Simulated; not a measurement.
# Calculated records

### Simulated STM of Au(110)-(2x1)-Li, hollow site

The cell holds 11 atoms: 10 Au and 1 Li. Cell: a = 4.080 Å, b = 5.770 Å, c = 23.773 Å, α = 90.0°, β = 90.0°, γ = 90.0°. Vacuum lies along c.

```xyz
11
Lattice="4.0800 0.0000 0.0000 0.0000 5.7700 0.0000 0.0000 0.0000 23.7730" Properties=species:S:1:pos:R:3
Au    0.0000    0.0000    8.5000
Au    0.0000    2.8850    8.5000
Au    2.0400    1.4425    9.9425
Au    2.0400    4.3275    9.9425
Au    0.0000   -0.0142   11.4918
Au    0.0000    2.8992   11.4918
Au    2.0400    1.4425   12.9875
Au    2.0400    4.3275   13.1139
Au    0.0000    0.0113   14.5415
Au    0.0000    2.8737   14.5415
Li    2.0400    1.4425   15.6739
```

```
method                                                                : plane-wave DFT, PBE, built-in PAW; Tersoff-Hamann images (and 1 further level or step)
program                                                               : unnamed code
settings of one run                                                   : cutoff 420 eV, 14×10×1 k-mesh, Fermi-Dirac occupations, smearing width 0.05 eV, surface Au(110)-(2x1)-Li, hollow site, biases (-0.3, -1, -2, 0.3, 1, 2) V, heights (3.5) Å
cost                                                                  : 4 runs, 7.2 min in all on 4 threads of Arm Neoverse V1, shared host (the runs of this entry)
notes                                                                 : The program’s warnings: xc potential rough in thin density. The in-plane cell was held at the value typed in, not relaxed. Spin-orbit coupling is left out, which matters for the bands of elements this heavy.
work function                                                         : 3.27 eV
filled states, sample bias -0.3 V, setpoint the mean density at 3.5 Å : corrugation 0.44 Å, highest 1.4 Å off the nearest upper atom (Au)
filled states, sample bias -1 V, setpoint the mean density at 3.5 Å   : corrugation 0.42 Å, highest 1.4 Å off the nearest upper atom (Au)
filled states, sample bias -2 V, setpoint the mean density at 3.5 Å   : corrugation 0.39 Å, highest 1.4 Å off the nearest upper atom (Au)
empty states, sample bias +0.3 V, setpoint the mean density at 3.5 Å  : corrugation 0.38 Å, highest 1.4 Å off the nearest upper atom (Au)
empty states, sample bias +1 V, setpoint the mean density at 3.5 Å    : corrugation 0.52 Å, highest 1.4 Å off the nearest upper atom (Au)
empty states, sample bias +2 V, setpoint the mean density at 3.5 Å    : corrugation 0.54 Å, highest 1.4 Å off the nearest upper atom (Au)
```

The bright spots lie over a site between the upper atoms in the filled states and over a site between the upper atoms in the empty states, with corrugations from 0.38 to 0.54 Å. Between 3 and 5 Å the density falls as exp(−2κz) with κ from 0.74 to 1.03 Å⁻¹, so the current drops by a factor of 4.4 to 7.9 per ångström.

[Logs are printed without paths, hosts, clocks, repeated set-up lines and the standing remarks that a program may print on its own settings, such as how far it seeks lower states.]

[Hosts, paths, dates, database ids (printed as entryN), source tags and the programs' standing remarks are cut or masked in the printed files.]
